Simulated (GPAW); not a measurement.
```
! title: Geometry or basis: what sets the conductance of a Fe chain with a Mg atom bridging one bond
! method: GPAW LCAO, PAW setups; Landauer transmission from Green's functions with principal layers (ASE), zero bias (and 2 further levels or steps)
! program: GPAW 26.7.0
! settings of one run: DZP basis, PBE, grid spacing 0.18 Å, smearing width 0.1 eV, energies (-2, 2, 0.025) eV, broadening 0.0001 eV, 1×1×3 SCF mesh, 17 k-points along the leads, period 6.78 Å, temperature 300 K, bias (0.1, 0.2, 0.5, 1, 1.5, 2) V, collinear spin, starting moments on Fe, summing to 36 μB
! cost: 7 runs, 58 min in all on 1 thread of Arm Neoverse V1, shared host (the runs of this entry)
! notes: The leads kept an estimated spacing and the cell its length, so the junction may be under some tension or compression. The geometry comes from the orbital basis, which tends to overbind, and kept the symmetry of the start, so a structure of lower symmetry may lie lower. The currents use the zero-bias T(E) throughout, which holds only while the bias is small against the distance to the nearest feature. One magnetic start was tried; another order may lie lower. Within about eight thermal energies of the Fermi level ln T(E) bends sharply from one computed energy to the next, or the lead’s channel count changes, so the thermal averages, above all the thermopower, rest on an interpolation that may be rough.
! conductance: 1.88 G₀
! transmission at the Fermi level, mean of the spins: 1.77
CELL_PARAMETERS angstrom
9.00000 0.00000 0.00000
0.00000 9.00000 0.00000
0.00000 0.00000 27.32000
ATOMIC_POSITIONS crystal
Fe 0.50000 0.50000 0.04136
Fe 0.50000 0.50000 0.12408
Fe 0.50000 0.50000 0.20681
Fe 0.50000 0.50000 0.28953
Fe 0.50000 0.50000 0.37225
Fe 0.40168 0.50000 0.45744
Mg 0.66433 0.50000 0.50000
Fe 0.40168 0.50000 0.54256
Fe 0.50000 0.50000 0.62775
Fe 0.50000 0.50000 0.71047
Fe 0.50000 0.50000 0.79319
Fe 0.50000 0.50000 0.87592
Fe 0.50000 0.50000 0.95864
```

[Logs are printed without paths, hosts, clocks, repeated set-up lines and the standing remarks that a program may print on its own settings, such as how far it seeks lower states.]

[Hosts, paths, dates, database ids (printed as entryN), source tags and the programs' standing remarks are cut or masked in the printed files.]
